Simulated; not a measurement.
# TiSe2 monolayer (1T): modes against biaxial strain in the plane of the sheet, part 2 of 3

Wanted: the shifts of the zone-centre modes of TiSe2 monolayer (1T) with strain.

DFT PBEsol, scalar-relativistic, plane waves, PAW; PAW set soft_1.

So far: The structure; Relaxation.

**3. Tight relaxation**

Phonons need small forces and stress, so the relaxation is finished with tight tolerances on 15×15×1 k points.

The input, input.yaml:

```yaml
crystal:
  lattice:
    - [3.4655536245, 0.0, 0.0]
    - [-1.7327768122, 3.001257477, 0.0]
    - [0.0, 0.0, 29.9272]
  atoms:
    - { symbol: Ti, position: [0.0, 0.0, 0.3341441899] }
    - { symbol: Se, position: [0.3333333333, 0.6666666667, 0.3859930893] }
    - { symbol: Se, position: [0.6666666667, 0.3333333333, 0.2822952905] }
  periodic: [true, true, false]
kpoints:
  mp_grid: { grid: [15, 15, 1] }
hamiltonian:
  xc: pbesol
  pseudopotentials: { kind: paw, paw: { folder: soft_1 }, xc_functional: pbe }
scf:
  occupations: { method: methfessel_paxton, width: 0.2 }
output:
  forces: true
  stress: true
  eigenvalues: true
  write_density: true
  write_potential: true
  elf: true
  volumetric_format: npy
relax:
  adjacent_minimum: "off"
  f_tol: 0.001
  max_steps: 60
  cell: { stress_2d_tol: 0.002 }
```

Command:

```console
$ dft run input.yaml --threads 4 --pin off --max-ram 16384MiB --backend cpu --events-out ev --progress --plain --runs-dir out
```

Numbers of over 12 decimals in the logs are rounded to 6 here.

The program printed:

```text
[...]
Crystal: 3 atoms, lattice volume = 311.273 Å³
Basis set: ecut = 420 eV, 6059 PW (Γ), exchange–correlation on 48×48×432 points (8 copies of the dense FFT grid, shifted against one another)
Bands: 27, of which v1, the nominal top of the filled ones, is band 22 counted from 1 (21 counted from 0)
Symmetry: 12 space group operations
[...]
k-points: 27 of 225
[...]
--- Relaxed structure (4 steps of the walk, 4 accepted, 1 SCFs on fresh bases) ---
[...]
cell:  # Å, volume = 311.3572 Å³
    - [3.466020, -2.8871499110962743e-11, 0]
    - [-1.733010, 3.001661, 0]
    - [0, 0, 29.9272]
  atoms:
    - { symbol: Ti, position: [0, 0, 0.3341441899] }
    - { symbol: Se, position: [0.333333, 0.666667, 0.385977] }
    - { symbol: Se, position: [0.666667, 0.333333, 0.282312] }
[key lines of the parts left out:]
SCF converged after 8 iterations
Free energy (F): -13325.672646 eV
Fermi energy:    -5.320412 eV
P = ½ c Tr σ = 0.0001 N/m
```

The job ended after 37 s (4 threads of Arm Neoverse N1, shared host; peak memory 0.75 GiB).

Little changed from the start: no atom moved by 0.005 Å and no cell edge by 0.1 %.

This step gave:

```
area per atom : 3.468 Å²
```

Valence density in the ac plane at fractional y = 0.333, with atoms of Se within 0.2 Å of it. It is the smooth field of the valence electrons, not physical close to the nuclei.

Ten steps, logarithmic in the rise over the least value, from '0' (0 e/Å³) to '9' (20 e/Å³), each cell a mean:
```
00000000000000
00000000000000
00000000000000
00000000000000
00000000000000
00000000000000
00000000000000
00000000000000
00000000000000
00000000000000
00000000000000
00000000000000
00000000000000
00000000000000
22222110000011
12221111000011
11111223576432
11001235899632
00000000000000
00000000000000
00000000000000
00000000000000
00000000000000
00000000000000
```
Columns run along a (3.5 Å), rows up along c (29.9 Å). Atoms in or near the plane, at fractional coordinates: Se at (0.67, 0.28).

Electrostatic potential energy in the ac plane at fractional y = 0.333, with atoms of Se within 0.2 Å of it. With pseudopotentials it is smooth inside the atoms' cores, unlike the true potential.

Values in eV, 24 rows by 14 columns, each cell a mean:
```
  0   0   0   0   0   0   0   0   0   0   0   0   0   0
  0   0   0   0   0   0   0   0   0   0   0   0   0   0
  0   0   0   0   0   0   0   0   0   0   0   0   0   0
  0   0   0   0   0   0   0   0   0   0   0   0   0   0
  0   0   0   0   0   0   0   0   0   0   0   0   0   0
  0   0   0   0   0   0   0   0   0   0   0   0   0   0
  0   0   0   0   0   0   0   0   0   0   0   0   0   0
  0   0   0   0   0   0   0   0   0   0   0   0   0   0
  0   0   0   0   0   0   0   0   0   0   0   0   0   0
  0   0   0   0   0   0   0   0   0   0   0   0   0   0
  0   0   0   0   0   0   0   0   0   0   0   0   0   0
  0   0   0   0   0   0   0   0   0   0   0   0   0   0
  0   0   0   0   0   0   0   0   0   0   0   0   0   0
 -1  -1  -1  -1  -1  -1  -1   0   0   0   0   0   0  -1
 -6  -9 -10  -9  -7  -5  -3  -2  -1  -1  -1  -1  -2  -4
 -8 -10 -11 -11  -9  -7  -5  -3  -2  -2  -2  -3  -4  -6
 -7  -7  -8  -8  -7  -8  -9 -10  -9  -8  -8 -10 -10  -9
 -4  -2  -2  -2  -3  -7 -10 -11  -8  -6  -7 -10 -11  -9
  0   0   0   0   0  -1  -1  -1  -2  -2  -2  -1  -1  -1
  0   0   0   0   0   0   0   0   0   0   0   0   0   0
  0   0   0   0   0   0   0   0   0   0   0   0   0   0
  0   0   0   0   0   0   0   0   0   0   0   0   0   0
  0   0   0   0   0   0   0   0   0   0   0   0   0   0
  0   0   0   0   0   0   0   0   0   0   0   0   0   0
```
Columns run along a (3.5 Å; values clipped at the 3rd and 97th percentile), rows up along c (29.9 Å). Atoms in or near the plane, at fractional coordinates: Se at (0.67, 0.28).

ELF in the ac plane at fractional y = 0.333, with atoms of Se within 0.2 Å of it. It is the smooth field of the valence electrons, not physical close to the nuclei.

Ten even steps from '_' (0.00) to '@' (0.79), each cell a mean:
```
____________________________
____________________________
____________________________
____________________________
____________________________
____________________________
____________________________
____________________________
____________________________
____________________________
____________________________
____________________________
____________________________
--++++++==::..____________::
%%@@@@@@@@##++::______..--**
--======------::::::::::::--
==::....==**##%%##**##%%%%##
##--..::**@@@@@@##****%%@@@@
::______..--++##%%%%%%##**==
____________________________
____________________________
____________________________
____________________________
____________________________
```
Columns run along a (3.5 Å), rows up along c (29.9 Å). Atoms in or near the plane, at fractional coordinates: Se at (0.67, 0.28).

The largest force component left is 0.0094 meV/Å, within the tolerances set.

**4. Modes at rest**

The force constants come from the linear response of the density to a displacement.

The modes at rest are the reference of the series.

input.yaml, the sections that differ from step 3:

```yaml
crystal:
  lattice:
    - [3.466020114, 0.0, 0.0]
    - [-1.733010057, 3.0016614687, 0.0]
    - [0.0, 0.0, 29.9272]
  atoms:
    - { symbol: Ti, position: [0.0, 0.0, 0.3341441899] }
    - { symbol: Se, position: [0.3333333333, 0.6666666667, 0.3859768077] }
    - { symbol: Se, position: [0.6666666667, 0.3333333333, 0.2823115721] }
  periodic: [true, true, false]
output:
  eigenvalues: true
phonons:
  method: dfpt
# kpoints, hamiltonian, scf: as in step 3
# relax: removed
```

The program printed:

```text
Warning: crystal.symmetry: narrowed to the stabiliser of the run's FFT grids — unitary ops 12 → 6. A phonons.method: dfpt run fills in the rows of the dynamical matrix that it does not solve by its symmetry operations, which is exact only for operations that map its FFT grids onto themselves: filled in by any other, the frequencies could depend on the order in which like atoms are typed, or, by more than the grids' own error, on where the crystal sits among the grids' points. Excluded: 6 operations. The run can therefore solve more perturbations, solve them on more k-points, or both, and cost more. [rest of the remark cut]
[...]
Crystal: 3 atoms, lattice volume = 311.357 Å³
Basis set: ecut = 420 eV, 6059 PW (Γ), exchange–correlation on 48×48×432 points (8 copies of the dense FFT grid, shifted against one another)
Bands: 27, of which v1, the nominal top of the filled ones, is band 22 counted from 1 (21 counted from 0)
Symmetry: 12 space group operations
k-points: 64 of 225 (irreducible under 2 space group operations, time reversal used)
[...]
SCF iter   1: F=—  HF=-13326.240423 eV  |F-HF|=—  |Δ(HF+E_count)|=         —  Δρ=2.23e-2  dr2=1.97e0  ethr=3.10e-3  ⟨swp⟩=11.6  Hψ=10241  notcnv=0
[...]
SCF iter  11: F=-13325.672646 eV  HF=-13325.672646 eV  |F-HF|=5.73e-10  |Δ(HF+E_count)|=   3.72e-9  S|Δr|=    0.00e0  Δρ=4.70e-8  dr2=3.57e-12  ethr=1.00e-12  ⟨swp⟩=14.0  Hψ=12259  notcnv=0
SCF 1 converged in 11 iterations: F = -13325.672646 eV  dr2 = 3.57e-12
[...]
DFPT response loops at Γ: preconditioner auto → none (partly filled bands, converged f_vac=0.772); β = 0.50; Broyden in place of MSR1
SCF converged after 11 iterations
[...]
Free energy (F): -13325.672646 eV
[...]
Internal energy: -13325.674462 eV  (E = F + TS)
E sigma→0 (E₀):  -13325.673100 eV
Entropy (-TS):   0.001816 eV (0.605 meV/atom)
Fermi energy:    -5.320408 eV
Step filling:    the computed levels leave a gap of 0.0000 eV = 0.0 smearing widths at the electron count; against every level under it full and every level over it empty, smearing changes F+E_penalty+E_count by +0.226 meV and its σ→0 estimate by -0.228 meV
[...]
--- Band table (eV; the first three rows and the last of 64) ---
  k-point 0: bands = [... 18 lower, -7.4400, -6.8537, -4.7932, -4.7932, -4.6592, -4.6592, -4.5218, -1.5967, ... 1 higher]
  k-point 1: bands = [... 18 lower, -7.4259, -6.6339, -5.4075, -5.1788, -4.6681, -4.3018, -4.2195, -1.8907, ... 1 higher]
  k-point 2: bands = [... 18 lower, -7.3928, -6.4341, -6.3067, -5.5971, -4.7489, -3.9742, -3.9729, -2.3905, ... 1 higher]
  k-point 63: bands = [... 18 lower, -8.2049, -7.9703, -7.7500, -7.0209, -4.3888, -3.9263, -3.5335, -2.7078, ... 1 higher]
--- Phonons (Γ-DFPT): 6 representative perturbations + reference, on 64 of 225 k-points (Σ response iterations 32) ---
  ASR residual: 1.831e-5 → 0.000e0 eV/Å²; symmetrization residual: 1.070e-5 eV/Å²
  The last average, over the group as it would stand without the narrowing to the FFT grids, took up to 2.489e-6 eV/Å² of the zone centre's force constants
  ASR residual per site (eV/Å²): 1.80e-5 1.83e-5 4.33e-6
  Γ frequencies (cm⁻¹): 0.00 0.00 0.00 136.90 136.90 141.57 141.57 194.55 308.35
  non-analytic LO–TO correction: not included (Born effective charges unavailable; polar crystals: no LO–TO splitting at Γ)
```

The job ended after 3.6 min (4 threads; peak memory 2 GiB).

Numbers from this step:

| Item | Value |
| --- | --- |
| sum-rule residual before enforcement | 1.83e-5 eV/Å² |
| point group | -3m |
| highest optical mode at the zone centre (no LO-TO term) | 308.4 cm⁻¹ |
| lowest optical zone-centre mode | 136.9 cm⁻¹ |

Patterns of degenerate modes are one choice out of their space. The modes at Γ (shares of kinetic energy by element, %):

```
mode  frequency (cm⁻¹)  symmetry  Ti %  Se %
   1               0.0  acoustic    23    77
   2               0.0  acoustic    23    77
   3               0.0  acoustic    23    77
   4             136.9        Eg     0   100
   5             136.9        Eg     0   100
   6             141.6        Eu    77    23
   7             141.6        Eu    77    23
   8             194.6       A1g     0   100
   9             308.4       A2u    77    23
```

Displacements in mode 5 (136.9 cm⁻¹), the largest set to 1:
```
Ti1  0.00  0.00  0.00
Se2 -1.00  0.88  0.00
Se3  1.00 -0.88  0.00
```

Displacements in mode 9 (308.4 cm⁻¹), the largest set to 1:
```
Ti1  0.00  0.00  1.00
Se2  0.00  0.00 -0.30
Se3  0.00  0.00 -0.30
```

Before it was imposed, the acoustic sum rule was missed by 1.8e-5 eV/Å². Small misses are needed for a sound result but don't prove that mesh and cutoff are converged. The lowest optical mode is real, 137 cm⁻¹.

**5. A member of the series: biaxial strain of +5 % in the plane of the sheet**

The cell takes a biaxial strain of +5 % in the plane of the sheet. The cell is held, and the atoms relax in it.

input.yaml, the sections that differ from step 4:

```yaml
crystal:
  lattice:
    - [3.6393211197, 0.0, 0.0]
    - [-1.8196605599, 3.1517445421, 0.0]
    - [0.0, 0.0, 29.9272]
  atoms:
    - { symbol: Ti, position: [0.0, 0.0, 0.3341441899] }
    - { symbol: Se, position: [0.3333333333, 0.6666666667, 0.383906371] }
    - { symbol: Se, position: [0.6666666667, 0.3333333333, 0.2843820088] }
  periodic: [true, true, false]
output:
  forces: true
  stress: true
  eigenvalues: true
relax:
  adjacent_minimum: "off"
  f_tol: 0.001
  max_steps: 60
# kpoints, hamiltonian, scf: as in step 4
# phonons: removed
```

The program printed:

```text
[...]
--- Relaxed structure (7 steps of the walk, 7 accepted, 0 SCFs on fresh bases) ---
  F+E_penalty+E_count = -13325.55669859 eV   max|allowed force component| = 4.137e-6 eV/Å
  cell:  # Å, volume = 343.2713 Å³
    - [3.639321, 2.886757468422169e-11, 0.0]
    - [-1.819661, 3.151745, 0.0]
    - [0.0, 0.0, 29.9272]
  atoms:
    - { symbol: Ti, position: [0, 0, 0.3341441899] }
    - { symbol: Se, position: [0.333333, 0.666667, 0.383399] }
    - { symbol: Se, position: [0.666667, 0.333333, 0.284890] }
[key lines of the parts left out:]
SCF converged after 3 iterations
Free energy (F): -13325.556699 eV
Fermi energy:    -5.439292 eV
P = ½ c Tr σ = -3.2810 N/m
```

The job ended after 46 s (4 threads; peak memory 0.76 GiB).

The steps of the relaxation:

```
step  energy less that of the first step (eV)  largest force component (eV/Å)
   1                                   0.0000                          0.1473
   2                                  -0.0003                          0.1388
   3                                  -0.0022                          0.0022
   4                                  -0.0022                          0.0023
   5                                  -0.0022                          0.0020
   6                                  -0.0022                          0.0000
   7                                  -0.0022                          0.0000
```

Forces are held to the 12 operations that the run works with; a distortion that breaks them can't arise in this run.

The atoms that moved most (Å):

```
atom     dx     dy      dz  length
 Se2  0.000  0.000  -0.015   0.015
 Se3  0.000  0.000   0.015   0.015
```

The relaxed structure:

```
Ti Se
1.0
     3.63932    0.00000    0.00000
    -1.81966    3.15174    0.00000
     0.00000    0.00000   29.92720
Ti Se
1 2
Direct
  0.00000 0.00000 0.33414
  0.33333 0.66667 0.38340
  0.66667 0.33333 0.28489
```

This step gave:

| Quantity | Value |
| --- | --- |
| area per atom | 3.823 Å² |

The largest force component left is 0.0041 meV/Å.

**6. Modes of this member: biaxial strain of +5 % in the plane of the sheet**

The zone-centre modes follow for biaxial strain of +5 % in the plane of the sheet.

input.yaml, the sections that differ from step 5:

```yaml
crystal:
  lattice:
    - [3.6393211196, 0.0, 0.0]
    - [-1.8196605598, 3.1517445421, 0.0]
    - [0.0, 0.0, 29.9272]
  atoms:
    - { symbol: Ti, position: [0.0, 0.0, 0.3341441899] }
    - { symbol: Se, position: [0.3333333333, 0.6666666667, 0.3833986854] }
    - { symbol: Se, position: [0.6666666667, 0.3333333333, 0.2848896944] }
  periodic: [true, true, false]
output:
  eigenvalues: true
phonons:
  method: dfpt
# kpoints, hamiltonian, scf: as in step 5
# relax: removed
```

The program printed:

```text
[...]
Crystal: 3 atoms, lattice volume = 343.271 Å³
Basis set: ecut = 420 eV, 6641 PW (Γ), exchange–correlation on 50×50×432 points (8 copies of the dense FFT grid, shifted against one another)
Bands: 27, of which v1, the nominal top of the filled ones, is band 22 counted from 1 (21 counted from 0)
Symmetry: 12 space group operations
k-points: 64 of 225 (irreducible under 2 space group operations, time reversal used)
[...]
SCF iter   1: F=—  HF=-13326.197346 eV  |F-HF|=—  |Δ(HF+E_count)|=         —  Δρ=2.55e-2  dr2=2.74e0  ethr=3.10e-3  ⟨swp⟩=10.9  Hψ=9746  notcnv=0
[...]
SCF iter  12: F=-13325.556699 eV  HF=-13325.556699 eV  |F-HF|=1.64e-11  |Δ(HF+E_count)|=   1.43e-9  S|Δr|=    0.00e0  Δρ=1.63e-8  dr2=7.21e-13  ethr=1.00e-12  ⟨swp⟩=12.9  Hψ=10991  notcnv=0
SCF 1 converged in 12 iterations: F = -13325.556699 eV  dr2 = 7.21e-13
[...]
SCF converged after 12 iterations
[...]
Free energy (F): -13325.556699 eV
[...]
Internal energy: -13325.561633 eV  (E = F + TS)
E sigma→0 (E₀):  -13325.557932 eV
Entropy (-TS):   0.004935 eV (1.645 meV/atom)
Fermi energy:    -5.439291 eV
[...]
--- Band table (eV; the first three rows and the last of 64) ---
  k-point 0: bands = [... 18 lower, -7.9597, -6.5660, -5.2512, -5.2512, -5.1684, -5.1684, -4.5720, -2.0196, ... 1 higher]
  k-point 1: bands = [... 18 lower, -7.9440, -6.4351, -5.8354, -5.6284, -4.9955, -4.8128, -4.4245, -2.2916, ... 1 higher]
  k-point 2: bands = [... 18 lower, -7.9022, -6.6814, -6.2137, -6.0218, -5.0181, -4.4920, -4.2174, -2.7576, ... 1 higher]
  k-point 63: bands = [... 18 lower, -8.2552, -8.0475, -7.7834, -6.9382, -4.7379, -4.2564, -4.1738, -3.0003, ... 1 higher]
[...]
ASR residual: 3.254e-5 → 0.000e0 eV/Å²; symmetrization residual: 1.253e-5 eV/Å²
[...]
ASR residual per site (eV/Å²): 3.25e-5 1.33e-5 1.06e-5
  Γ frequencies (cm⁻¹): 0.00 0.00 0.00 125.07 125.07 136.56 136.56 183.72 269.87
[...]
```

Run time: 4.5 min. Hardware: 4 threads; peak memory 2.2 GiB; 17 min of CPU time.

Numbers from this step:

```yaml
sum_rule_residual_before_enforcement: 3.25e-5 eV/Å²
highest_optical_mode_at_the_zone_centre_no_lo_to_term: 269.9 cm⁻¹
lowest_optical_zone_centre_mode: 125.1 cm⁻¹
```

Patterns of degenerate modes are one choice out of their space. Modes at Γ, with each element's share of the kinetic energy:

```
mode  frequency (cm⁻¹)  symmetry  Ti %  Se %
   1               0.0  acoustic    23    77
   2               0.0  acoustic    23    77
   3               0.0  acoustic    23    77
   4             125.1        Eu    77    23
   5             125.1        Eu    77    23
   6             136.6        Eg     0   100
   7             136.6        Eg     0   100
   8             183.7       A1g     0   100
   9             269.9       A2u    77    23
```

Displacements in mode 5 (125.1 cm⁻¹), the largest set to 1:
```
Ti1 -0.02  1.00  0.00
Se2  0.01 -0.30  0.00
Se3  0.01 -0.30  0.00
```

Displacements in mode 7 (136.6 cm⁻¹), the largest set to 1:
```
Ti1  0.00  0.00  0.00
Se2  0.16  1.00  0.00
Se3 -0.16 -1.00  0.00
```

The lowest optical mode is real, 125 cm⁻¹, and the highest lies at 269.9 cm⁻¹.

Between step 4 and this run (strain 5 %) the value for the highest optical mode at the zone centre (no LO-TO term) moves from 308 cm⁻¹ to 270 cm⁻¹ (-12 %).

**7. Relaxation of a member: biaxial strain of -3 % in the plane of the sheet**

The cell takes a biaxial strain of -3 % in the plane of the sheet. The cell is held, and the atoms relax in it.

input.yaml, the sections that differ from step 6:

```yaml
crystal:
  lattice:
    - [3.3620395105, 0.0, 0.0]
    - [-1.6810197552, 2.9116116247, 0.0]
    - [0.0, 0.0, 29.9272]
  atoms:
    - { symbol: Ti, position: [0.0, 0.0, 0.3341441899] }
    - { symbol: Se, position: [0.3333333333, 0.6666666667, 0.3869999332] }
    - { symbol: Se, position: [0.6666666667, 0.3333333333, 0.2812884466] }
  periodic: [true, true, false]
output:
  forces: true
  stress: true
  eigenvalues: true
relax:
  adjacent_minimum: "off"
  f_tol: 0.001
  max_steps: 60
# kpoints, hamiltonian, scf: as in step 6
# phonons: removed
```

The program printed:

```text
[...]
Crystal: 3 atoms, lattice volume = 292.956 Å³
Basis set: ecut = 420 eV, 5765 PW (Γ), exchange–correlation on 48×48×432 points (8 copies of the dense FFT grid, shifted against one another)
Bands: 27, of which v1, the nominal top of the filled ones, is band 22 counted from 1 (21 counted from 0)
Symmetry: 12 space group operations
[...]
--- Relaxed structure (4 steps of the walk, 4 accepted, 0 SCFs on fresh bases) ---
  F+E_penalty+E_count = -13325.62445423 eV   max|allowed force component| = 8.527e-4 eV/Å
  cell:  # Å, volume = 292.9560 Å³
    - [3.362040, -2.8867513675506664e-11, 0.0]
    - [-1.681020, 2.911612, 0.0]
    - [0.0, 0.0, 29.9272]
  atoms:
    - { symbol: Ti, position: [0, 0, 0.3341441899] }
    - { symbol: Se, position: [0.333333, 0.666667, 0.387522] }
    - { symbol: Se, position: [0.666667, 0.333333, 0.280766] }
[key lines of the parts left out:]
SCF converged after 4 iterations
Free energy (F): -13325.624454 eV
Fermi energy:    -5.193299 eV
P = ½ c Tr σ = 2.6098 N/m
```

Run time: 23 s. Hardware: 4 threads; peak memory 0.7 GiB; 90 s of CPU time.

Relaxation path:

```
step  energy less that of the first step (eV)  largest force component (eV/Å)
   1                                   0.0000                          0.1839
   2                                  -0.0023                          0.0820
   3                                  -0.0029                          0.0008
   4                                  -0.0029                          0.0009
```

Forces are held to the 12 operations that the run works with; a distortion that breaks them can't arise in this run.

The atoms that moved most (Å):

```
atom     dx     dy      dz  length
 Se2  0.000  0.000   0.016   0.016
 Se3  0.000  0.000  -0.016   0.016
```

The relaxed structure:

```
Ti Se
1.0
     3.36204    0.00000    0.00000
    -1.68102    2.91161    0.00000
     0.00000    0.00000   29.92720
Ti Se
1 2
Direct
  0.00000 0.00000 0.33414
  0.33333 0.66667 0.38752
  0.66667 0.33333 0.28077
```

This step gave:

| Item | Value |
| --- | --- |
| area per atom | 3.263 Å² |

The largest force component left is 0.85 meV/Å.

[end of part 2 of 3]

[Logs are printed without paths, hosts, clocks, repeated set-up lines and the standing remarks that a program may print on its own settings, such as how far it seeks lower states.]

[Hosts, paths, dates, database ids (printed as entryN), source tags and the programs' standing remarks are cut or masked in the printed files.]
